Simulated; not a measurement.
## 3-layer 2H-MoTe2 (2H stacking) in a perpendicular field

Wanted: the out-of-plane response of the 3-layer 2H-MoTe2 (2H stacking). A positive field points along +c.

Method: plane-wave DFT, PBE-D4, built-in PAW, in the first sound run; inputs show where later runs differ.

## 1. Starting point

The cell holds 9 atoms: 6 Te and 3 Mo. Its edges and angles: a = 3.550 Å, b = 3.550 Å, c = 35.922 Å, α = 90.0°, β = 90.0°, γ = 120.0°. Regions: layer 1: 2H-MoTe2, 3 atoms (2 Te and 1 Mo); layer 2: 2H-MoTe2, 3 atoms (2 Te and 1 Mo); layer 3: 2H-MoTe2, 3 atoms (2 Te and 1 Mo). Vacuum lies along c.

## 2. Relaxation

The starting cell is a guess, so the in-plane lattice and the atoms are relaxed first, with the slab cut off from its images along the normal. The program lengthens the vector along the normal by itself, so c and the volume that it reports differ from the typed ones.

input.yaml reads:

```yaml
crystal:
  lattice:
    - [3.55, 0.0, 0.0]
    - [-1.775, 3.0743901834, 0.0]
    - [0.0, 0.0, 35.9223078919]
  atoms:
    - { symbol: Te, position: [0.3333333333, 0.6666666667, 0.2505406954] }
    - { symbol: Mo, position: [0.0, 0.0, 0.3030721564] }
    - { symbol: Te, position: [0.3333333333, 0.6666666667, 0.3556036174] }
    - { symbol: Te, position: [0.0, 0.0, 0.447468539] }
    - { symbol: Mo, position: [0.3333333333, 0.6666666667, 0.5] }
    - { symbol: Te, position: [0.0, 0.0, 0.552531461] }
    - { symbol: Te, position: [0.3333333333, 0.6666666667, 0.6443963826] }
    - { symbol: Mo, position: [0.0, 0.0, 0.6969278436] }
    - { symbol: Te, position: [0.3333333333, 0.6666666667, 0.7494593046] }
  periodic: [true, true, false]
kpoints:
  mp_grid: { grid: [12, 12, 1] }
hamiltonian:
  xc: pbe
  dispersion: d4
scf:
  occupations: { method: fermi_dirac, width: 0.05 }
  convergence: { dr2_threshold: 1.0e-09 }
relax:
  f_tol: 0.004
  max_steps: 90
  cell: {}
output:
  write_potential: true
  write_density: true
  volumetric_format: npy
```

On the command line:

```bash
$ dft run input.yaml --threads 8 --pin off --max-ram 12288MiB --backend cpu --events-out ev --progress --plain --runs-dir out
```

Numbers of over 12 decimals in the logs are rounded to 6 here.

The log of the run:

```text
Warning: crystal.periodic: the lattice vector that does not repeat stood 0.000° off the slab's normal, 35.922 Å along it as the deck builds it. The run solves the slab on a vector along the normal, 59.645 Å long, with every atom where it was (on the deck's vector they left 18.00 Å outside them, and the widest stretch free of ions among them is 3.30 Å). A fractional position that the run reports is one of the run's ce [...]
Warning: relax.cell: scf.convergence.dr2_threshold = 1e-9 eV is looser than the 1.15435632302e-10 eV advised for a relaxation that steers and ends on the stress (1e-10 eV for each atom of the cell: 9, times the square of relax.cell.stress_2d_tol = 0.05 N/m over 27.9 Å (the atoms' height at the walk's start and 5 Å past either face), 1.791e-2 GPa, over a crystal's default 0.05). What an SCF threshold leaves in a stress goes as its square root, and in the free energy as the threshold itself, and one threshold admits the most on a small cell: [figures from the program's tests cut] Set scf.convergence.dr2_threshold to 1.15435632302e-10 eV or tighter. [rest of the remark cut]
crystal.periodic: the lattice vector that does not repeat stood 0.000° off the slab's normal, 35.922 Å along it as the deck builds it. The run solves the slab on a vector along the normal, 59.645 Å long, with every atom where it was (on the deck's vector they left 18.00 Å outside them, and the widest stretch free of ions among them is 3.30 Å). A fractional position that the run reports is one of the run's cell, which [...]
Engine: dft, aarch64-unknown-linux-gnu
Pseudopotentials: kind: paw
Pseudopotential: Te, paw, valence charge 16, recommended cutoff 420 eV (normal), Te.paw
Pseudopotential: Mo, paw, valence charge 14, recommended cutoff 420 eV (normal), Mo.paw
Functional definition: PBE
  parameter kappa = 0.804
  parameter beta = 0.066725
  exchange = pbe_x(kappa = kappa, mu = beta*pi^2/3)
  correlation = pbe_c(beta = beta)
Crystal: 9 atoms, lattice volume = 650.966 Å³
Basis set: ecut = 420 eV, 12553 PW (Γ), exchange–correlation on 48×48×800 points (8 copies of the dense FFT grid, shifted against one another)
Bands: 83, of which v1, the nominal top of the filled ones, is band 69 counted from 1 (68 counted from 0)
Symmetry: 12 space group operations
Space group: P-6m2 (ITA 187), of the structure as read, at distance tolerance 8.7e-5 Å
k-points: 19 of 144 (time reversal used)
Non-local potential: Te, projectors of the file, l = 0: 2, l = 1: 2, l = 2: 2, l = 3: 2
Non-local potential: Mo, projectors of the file, l = 0: 3, l = 1: 2, l = 2: 2, l = 3: 1
PAW form: soft (Blöchl's): semilocal exchange-correlation on the pseudo side does not see the compensation charge
PAW one-centre angular grid: Te, 590 points (default); XC on 64 Gauss nodes
PAW one-centre angular grid: Mo, 590 points (default); XC on 64 Gauss nodes
Initial density: superposition of atomic densities (neutral atoms: chi_scale 0, normalization atom), corrected by the library's trained network
Initial wavefunctions: pseudopotential atomic-orbital guess
Functional: x = pbe(κ = 0.804, μ = 0.219515), c = pbe(β = 0.066725)
SCF iter   1: F=—  HF=-56754.434547 eV  |F-HF|=—  |Δ(HF+E_count)|=         —  Δρ=2.75e-3  dr2=1.45e-1  ethr=1.77e-3  ⟨swp⟩=15.8  Hψ=9896  notcnv=0  defer=9
preconditioner: auto → Resta (q_TF=auto, 2.107 Å⁻¹)  ε∞=3.4  [insulator: Δε(μ)=0.756 eV  Ē_g=6.852 eV  σ=0.050 eV  W_gap=1.00  n_scr=92 (ndim 8)  ℏωp=10.7 eV  f_vac=0.636  D(μ)=0.00/eV (n_scr^D=0)  ε∞_Penn≈3.4  vacuum switching on, ρ_ref=3.4e-3 e/Å³]
SCF iter   2: F=—  HF=-56754.456766 eV  |F-HF|=—  |Δ(HF+E_count)|=   2.22e-2  Δρ=2.08e-3  dr2=2.64e-1  ethr=1.05e-4  ⟨swp⟩=3.9  Hψ=3151  notcnv=0  defer=59
SCF iter   3: F=—  HF=-56754.442302 eV  |F-HF|=—  |Δ(HF+E_count)|=   1.45e-2  Δρ=1.16e-3  dr2=8.43e-3  ethr=1.05e-4  ⟨swp⟩=3.4  Hψ=2427  notcnv=0  defer=55
SCF iter   4: F=—  HF=-56754.448171 eV  |F-HF|=—  |Δ(HF+E_count)|=   5.87e-3  Δρ=1.01e-3  dr2=2.64e-2  ethr=6.11e-6  ⟨swp⟩=3.1  Hψ=2706  notcnv=0  defer=51
SCF iter   5: F=—  HF=-56754.446017 eV  |F-HF|=—  |Δ(HF+E_count)|=   2.15e-3  Δρ=9.19e-5  dr2=6.19e-5  ethr=6.11e-6  ⟨swp⟩=2.9  Hψ=2076  notcnv=0  defer=51
SCF iter   6: F=—  HF=-56754.446069 eV  |F-HF|=—  |Δ(HF+E_count)|=   5.18e-5  Δρ=4.33e-5  dr2=2.45e-5  ethr=4.49e-8  ⟨swp⟩=3.9  Hψ=3760  notcnv=0  defer=51
SCF iter   7: F=—  HF=-56754.446077 eV  |F-HF|=—  |Δ(HF+E_count)|=   7.43e-6  Δρ=5.12e-5  dr2=5.83e-5  ethr=1.78e-8  ⟨swp⟩=3.9  Hψ=3582  notcnv=0  defer=51  recentre
SCF iter   8: F=—  HF=-56754.446081 eV  |F-HF|=—  |Δ(HF+E_count)|=   4.27e-6  Δρ=9.95e-6  dr2=1.09e-6  ethr=1.78e-8  ⟨swp⟩=2.8  Hψ=2050  notcnv=0  defer=51
SCF iter   9: F=—  HF=-56754.446004 eV  |F-HF|=—  |Δ(HF+E_count)|=   7.68e-5  Δρ=3.25e-6  dr2=1.46e-7  ethr=7.92e-10  ⟨swp⟩=4.2  Hψ=3467  notcnv=0  defer=51
SCF iter  10: F=—  HF=-56754.446004 eV  |F-HF|=—  |Δ(HF+E_count)|=   6.11e-8  Δρ=1.04e-6  dr2=9.23e-9  ethr=1.06e-10  ⟨swp⟩=2.7  Hψ=2397  notcnv=0  defer=51
SCF iter  11: F=—  HF=-56754.446004 eV  |F-HF|=—  |Δ(HF+E_count)|=   2.01e-8  Δρ=3.34e-7  dr2=4.87e-9  ethr=6.69e-12  ⟨swp⟩=3.1  Hψ=3038  notcnv=0  defer=51
SCF iter  12: F=—  HF=-56754.446004 eV  |F-HF|=—  |Δ(HF+E_count)|=   1.42e-9  Δρ=2.30e-7  dr2=4.84e-9  ethr=3.53e-12  ⟨swp⟩=2.9  Hψ=2122  notcnv=0  defer=51
SCF iter  13: F=-56754.446004 eV  HF=-56754.446004 eV  |F-HF|=9.31e-10  |Δ(HF+E_count)|=   2.00e-9  Δρ=1.36e-7  dr2=7.71e-10  ethr=1.00e-12  ⟨swp⟩=10.1  Hψ=10627  notcnv=0
SCF 1 converged in 13 iterations: F = -56754.446004 eV  dr2 = 7.71e-10
  greatest PAW one-centre occupation: 0.998 electrons in one spin orbital (limit 2), on the Mo atom at site 4 (counted from 0), in its partial waves of l = 0
relax step   1: F+E_penalty+E_count = -56754.44600431 eV  Δ(F+E_penalty+E_count) = +0.000e0 eV  max|allowed force component| = 1.098e0 eV/Å  Δτ_max = 0.0000 Å  P = -10.454 N/m  Ω = 650.966 Å³  fix = [c, alpha, beta]  reactions: c -0.000 N/m  (13 SCF iters, accepted)
Crystal: 9 atoms, lattice volume = 632.735 Å³
Basis set: ecut = 420 eV, 12277 PW (Γ), exchange–correlation on 48×48×800 points (8 copies of the dense FFT grid, shifted against one another)
Initial density: handed on by an earlier stage of this run
Initial wavefunctions: those handed on with the density
iter 1 solved again at ethr=6.41e-4 eV; its pass at ethr=3.10e-3 eV (dr2=8.85e-1 eV) is discarded
SCF iter   1: F=—  HF=-56754.306700 eV  |F-HF|=—  |Δ(HF+E_count)|=         —  Δρ=8.53e-3  dr2=8.91e-1  ethr=6.41e-4  ⟨swp⟩=3.1  Hψ=10764  notcnv=0
[...]
SCF iter  13: F=-56754.770593 eV  HF=-56754.770593 eV  |F-HF|=2.34e-9  |Δ(HF+E_count)|=   1.45e-9  Δρ=7.58e-8  dr2=4.51e-11  ethr=1.00e-12  ⟨swp⟩=8.1  Hψ=9539  notcnv=0
SCF 3 converged in 13 iterations: F = -56754.770593 eV  dr2 = 4.51e-11
relax step   3: F+E_penalty+E_count = -56754.77059292 eV  Δ(F+E_penalty+E_count) = -3.246e-1 eV  max|allowed force component| = 2.525e-1 eV/Å  Δτ_max = 0.0943 Å  P = -1.086 N/m  Ω = 630.954 Å³  energy of the carried Pulay correction = +1.302e-3 eV  fix = [c, alpha, beta]  reactions: c -0.000 N/m  (13 SCF iters, accepted)
[...]
relax step   4: F+E_penalty+E_count = -56754.79035667 eV  Δ(F+E_penalty+E_count) = -1.976e-2 eV  max|allowed force component| = 7.301e-2 eV/Å  Δτ_max = 0.0962 Å  P = -0.107 N/m  Ω = 634.015 Å³  energy of the carried Pulay correction = +1.100e-3 eV  fix = [c, alpha, beta]  reactions: c -0.000 N/m  (13 SCF iters, accepted)
[...]
relax step   5: F+E_penalty+E_count = -56754.79424260 eV  Δ(F+E_penalty+E_count) = -3.886e-3 eV  max|allowed force component| = 5.792e-2 eV/Å  Δτ_max = 0.1462 Å  P = +0.392 N/m  Ω = 631.859 Å³  energy of the carried Pulay correction = +1.242e-3 eV  fix = [c, alpha, beta]  reactions: c +0.000 N/m  (13 SCF iters, accepted)
[...]
relax step   6: F+E_penalty+E_count = -56754.79633697 eV  Δ(F+E_penalty+E_count) = -2.094e-3 eV  max|allowed force component| = 6.754e-3 eV/Å  Δτ_max = 0.0363 Å  P = +0.061 N/m  Ω = 633.361 Å³  energy of the carried Pulay correction = +1.143e-3 eV  fix = [c, alpha, beta]  reactions: c +0.000 N/m  (11 SCF iters, accepted)
[...]
relax step   7: F+E_penalty+E_count = -56754.79644261 eV  Δ(F+E_penalty+E_count) = -1.056e-4 eV  max|allowed force component| = 9.441e-4 eV/Å  Δτ_max = 0.0127 Å  P = +0.007 N/m  Ω = 633.359 Å³  energy of the carried Pulay correction = +1.143e-3 eV  fix = [c, alpha, beta]  reactions: c +0.000 N/m  (10 SCF iters, accepted)
Initial wavefunctions: pseudopotential atomic-orbital guess (no wavefunctions were taken with the density)
iter 1 solved again at ethr=5.07e-7 eV; its pass at ethr=3.10e-3 eV (dr2=6.99e-4 eV) is discarded
SCF iter   1: F=—  HF=-56754.795305 eV  |F-HF|=—  |Δ(HF+E_count)|=         —  Δρ=2.22e-5  dr2=4.45e-7  ethr=5.07e-7  ⟨swp⟩=6.1  Hψ=16607  notcnv=0
eigensolver tolerance schedule: the retry pair's looser diagonalisation over-reported the residual by 1569.59 of it (diagonalisation noise at 0.34 of the residual, at the tolerance the schedule requests for it); recorded, not acted on — ethr = c·dr2/N_el stays at c = 1.0e-1
preconditioner: auto → Resta (q_TF=auto, 2.116 Å⁻¹)  ε∞=3.3  [insulator: Δε(μ)=0.788 eV  Ē_g=7.200 eV  σ=0.050 eV  W_gap=1.00  n_scr=94 (ndim 8)  ℏωp=10.8 eV  f_vac=0.645  D(μ)=0.00/eV (n_scr^D=0)  ε∞_Penn≈3.3  vacuum switching on, ρ_ref=3.8e-3 e/Å³]
SCF iter   2: F=—  HF=-56754.795228 eV  |F-HF|=—  |Δ(HF+E_count)|=   7.72e-5  Δρ=1.09e-5  dr2=1.29e-7  ethr=3.22e-10  ⟨swp⟩=4.7  Hψ=4676  notcnv=0
SCF iter   3: F=—  HF=-56754.795228 eV  |F-HF|=—  |Δ(HF+E_count)|=   1.93e-7  Δρ=4.32e-6  dr2=2.57e-7  ethr=9.34e-11  ⟨swp⟩=3.0  Hψ=3243  notcnv=0
SCF iter   4: F=—  HF=-56754.795228 eV  |F-HF|=—  |Δ(HF+E_count)|=   2.30e-8  Δρ=1.79e-6  dr2=1.29e-8  ethr=9.34e-11  ⟨swp⟩=2.9  Hψ=2429  notcnv=0
SCF iter   5: F=—  HF=-56754.795228 eV  |F-HF|=—  |Δ(HF+E_count)|=   4.26e-9  Δρ=4.13e-7  dr2=3.56e-9  ethr=9.34e-12  ⟨swp⟩=3.2  Hψ=2630  notcnv=0
SCF iter   6: F=-56754.795228 eV  HF=-56754.795228 eV  |F-HF|=2.21e-9  |Δ(HF+E_count)|=  8.22e-10  Δρ=2.00e-7  dr2=1.21e-10  ethr=1.00e-12  ⟨swp⟩=15.2  Hψ=13123  notcnv=0
SCF 8 converged in 6 iterations: F = -56754.795228 eV  dr2 = 1.21e-10
relax step   8: F+E_penalty+E_count = -56754.79522836 eV  Δ(F+E_penalty+E_count) = +1.214e-3 eV  max|allowed force component| = 8.808e-4 eV/Å  Δτ_max = 0.0000 Å  P = +0.012 N/m  Ω = 633.359 Å³  fix = [c, alpha, beta]  reactions: c +0.000 N/m  stress off target by 1.19e-2 N/m on what of the cell is left free  SCF on the basis re-selected at this cell (its energy is not comparable with the rows above)  (6 SCF iters)
basis re-selected at this cell: Δ(F+E_penalty+E_count) = +1.214e-3 eV, ΔP = +0.004 N/m vs the last step (what re-selecting the basis moved, of the pressure what is left beyond the Pulay correction that the steps carried, after the strain that the cell walked since its last selection, with what the two solves' SCF thresholds leave and, on support functions, any second-order correction that the steps lacked; it is no m [...]
SCF converged after 6 iterations
Free energy (F): -56754.795228 eV
Harris-Foulkes:  -56754.795228 eV  (|F-HF|=2.21e-9)
Internal energy: -56754.795183 eV  (E = F + TS)
E sigma→0 (E₀):  -56754.795206 eV
Entropy (-TS):   -0.000045 eV (-0.005 meV/atom)
Fermi energy:    -4.285223 eV
--- Per-component energies (eV) ---
  E_band       = -4083.741135
  E_kinetic    = 2414.921512
  E_local      = -1339589.155424  (includes V_loc(G=0)·N_el)
  E_nonlocal   = -1428.952593
  E_hartree    = 669275.635691
  E_xc         = -1299.265475
  E_vxc        = -1316.214089  (∫ρ·V_xc dr)
  E_paw        = -37580.936072  (= ΣΔE_a)
  E_vpaw       = -2715.608670  (= ΣTr[D̂ρ^β])
  E_aug_tail   = -0.000888  (compensation charges beyond the density's cutoff)
  E_ewald      = 651457.709866
  E_disp       = -4.751800  (pairwise vdW)
  E_smearing   = -0.000045  (= −TS)
  E_closure    = -0.000000  (closes the sum)
  Σ components = -56754.795228   (vs F -56754.795228, Δ=0.00e0)
--- Forces (eV/Å), atoms counted from 1 ---
  atom   1  Te     0.00000000     0.00000000     0.00020306
  atom   2  Mo    -0.00000000    -0.00000000     0.00000514
  atom   3  Te     0.00000000     0.00000000    -0.00062301
  atom   4  Te    -0.00000000    -0.00000000     0.00088080
  atom   5  Mo     0.00000000     0.00000000     0.00000000
  atom   6  Te    -0.00000000    -0.00000000    -0.00088080
  atom   7  Te     0.00000000     0.00000000     0.00062301
  atom   8  Mo    -0.00000000    -0.00000000    -0.00000514
  atom   9  Te     0.00000000     0.00000000    -0.00020306
  max |Σ_I F_I| component: 2.08e-17 eV/Å
--- 2D stress c σ (N/m, compression-positive) ---
        0.011902       0.000000      -0.000000
        0.000000       0.011902      -0.000000
       -0.000000      -0.000000       0.000000
  P = ½ c Tr σ = 0.0119 N/m
--- Band table (eV; the first three rows and the last of 19) ---
  k-point 0: bands = [... 65 lower, -5.6456, -5.6015, -4.7302, -4.6533, -1.7518, -1.7518, -1.6941, -1.6941, ... 10 higher]
  k-point 1: bands = [... 65 lower, -5.5331, -5.5152, -4.7364, -4.7046, -2.1219, -2.0854, -2.0132, -1.9555, ... 10 higher]
  k-point 2: bands = [... 65 lower, -5.5563, -5.5398, -5.0986, -4.9978, -2.8454, -2.7685, -2.6570, -2.5771, ... 10 higher]
  k-point 18: bands = [... 65 lower, -6.5562, -4.9723, -4.8660, -4.7557, -3.6446, -3.6425, -3.6367, -3.4748, ... 10 higher]
  the weakly bound empty levels are not read free of the cell's end (no_gap_told)
--- Relaxed structure (7 steps of the walk, 6 accepted, 1 SCFs on fresh bases) ---
  F+E_penalty+E_count = -56754.79522836 eV   max|allowed force component| = 8.808e-4 eV/Å   (the final SCF, on the basis selected at the relaxed cell)
  cell:  # Å, volume = 633.3589 Å³
    - [3.501660, 0, 0]
    - [-1.750830, 3.032527, 0]
    - [0, 0, 59.644616]
  atoms:
    - { symbol: Te, position: [0.333333, 0.666667, 0.155629] }
    - { symbol: Mo, position: [-1.092340812327852e-18, -2.1701890401338503e-17, 0.186046] }
    - { symbol: Te, position: [0.333333, 0.666667, 0.216505] }
    - { symbol: Te, position: [-3.7352429319516787e-19, -2.170189040133851e-17, 0.270699] }
    - { symbol: Mo, position: [0.333333, 0.666667, 0.301136] }
    - { symbol: Te, position: [3.7352429319516787e-19, -2.170189040133851e-17, 0.331573] }
    - { symbol: Te, position: [0.333333, 0.666667, 0.385768] }
    - { symbol: Mo, position: [1.092340812327846e-18, -2.1701890401338503e-17, 0.416227] }
    - { symbol: Te, position: [0.333333, 0.666667, 0.446644] }
```

Run time: 2.8 min. Hardware: 8 threads of Arm Neoverse V1, shared host; peak memory 2.5 GiB.

The steps of the relaxation:

```tsv
step	energy less that of the first step (eV)	largest force component (eV/Å)	volume (Å³)
1	0.0000	1.0985	650.97
2	0.2624	1.8533	632.73
3	-0.3246	0.2525	630.95
4	-0.3444	0.0730	634.02
5	-0.3482	0.0579	631.86
6	-0.3503	0.0068	633.36
7	-0.3504	0.0009	633.36
8*	-0.3492	0.0009	633.36
```

Relaxation steps marked * repeat the geometry before them on a plane-wave basis chosen anew for their cell, so energy and pressure can jump there. Relaxation step 2 was tried and not accepted.

The run keeps the 12 symmetry operations that it works with, so distortions that break them were not tested.

```tsv
cell as run	before	after	change
a (Å)	3.550	3.502	-1.4 %
b (Å)	3.550	3.502	-1.4 %
```

The atoms that moved most (Å, along periodic axes as changes of fractional coordinates times the final cell, across vacuum about the mean position):

```tsv
atom	dx	dy	dz	length
Te9	0.000	0.000	-0.282	0.282
Te1	0.000	0.000	0.282	0.282
Mo2	0.000	0.000	0.210	0.210
Mo8	0.000	0.000	-0.210	0.210
Te3	0.000	0.000	0.139	0.139
Te7	0.000	0.000	-0.139	0.139
Te6	0.000	0.000	-0.072	0.072
Te4	0.000	0.000	0.072	0.072
```

The relaxed structure:

```cif
data_structure
_symmetry_space_group_name_H-M 'P 1'
_symmetry_Int_Tables_number 1
_cell_length_a 3.5017
_cell_length_b 3.5017
_cell_length_c 59.6446
_cell_angle_alpha 90.000
_cell_angle_beta 90.000
_cell_angle_gamma 120.000
_cell_volume 633.36
loop_
_atom_site_label
_atom_site_type_symbol
_atom_site_fract_x
_atom_site_fract_y
_atom_site_fract_z
_atom_site_occupancy
Te1 Te 0.33333 0.66667 0.15563 1
Mo2 Mo 0.00000 0.00000 0.18605 1
Te3 Te 0.33333 0.66667 0.21650 1
Te4 Te 0.00000 0.00000 0.27070 1
Mo5 Mo 0.33333 0.66667 0.30114 1
Te6 Te 0.00000 0.00000 0.33157 1
Te7 Te 0.33333 0.66667 0.38577 1
Mo8 Mo 0.00000 0.00000 0.41623 1
Te9 Te 0.33333 0.66667 0.44664 1
```

The lattice constant a goes from 3.550 to 3.502 Å.

[end of part 1 of 4]

[Logs are printed without paths, hosts, clocks, repeated set-up lines and the standing remarks that a program may print on its own settings, such as how far it seeks lower states.]

[Hosts, paths, dates, database ids (printed as entryN), source tags and the programs' standing remarks are cut or masked in the printed files.]

[Maps of the electrostatic potential energy from the program leave out the sawtooth potential of an applied field or a dipole correction, so their vacuum need not be flat; planar profiles and work functions include it.]
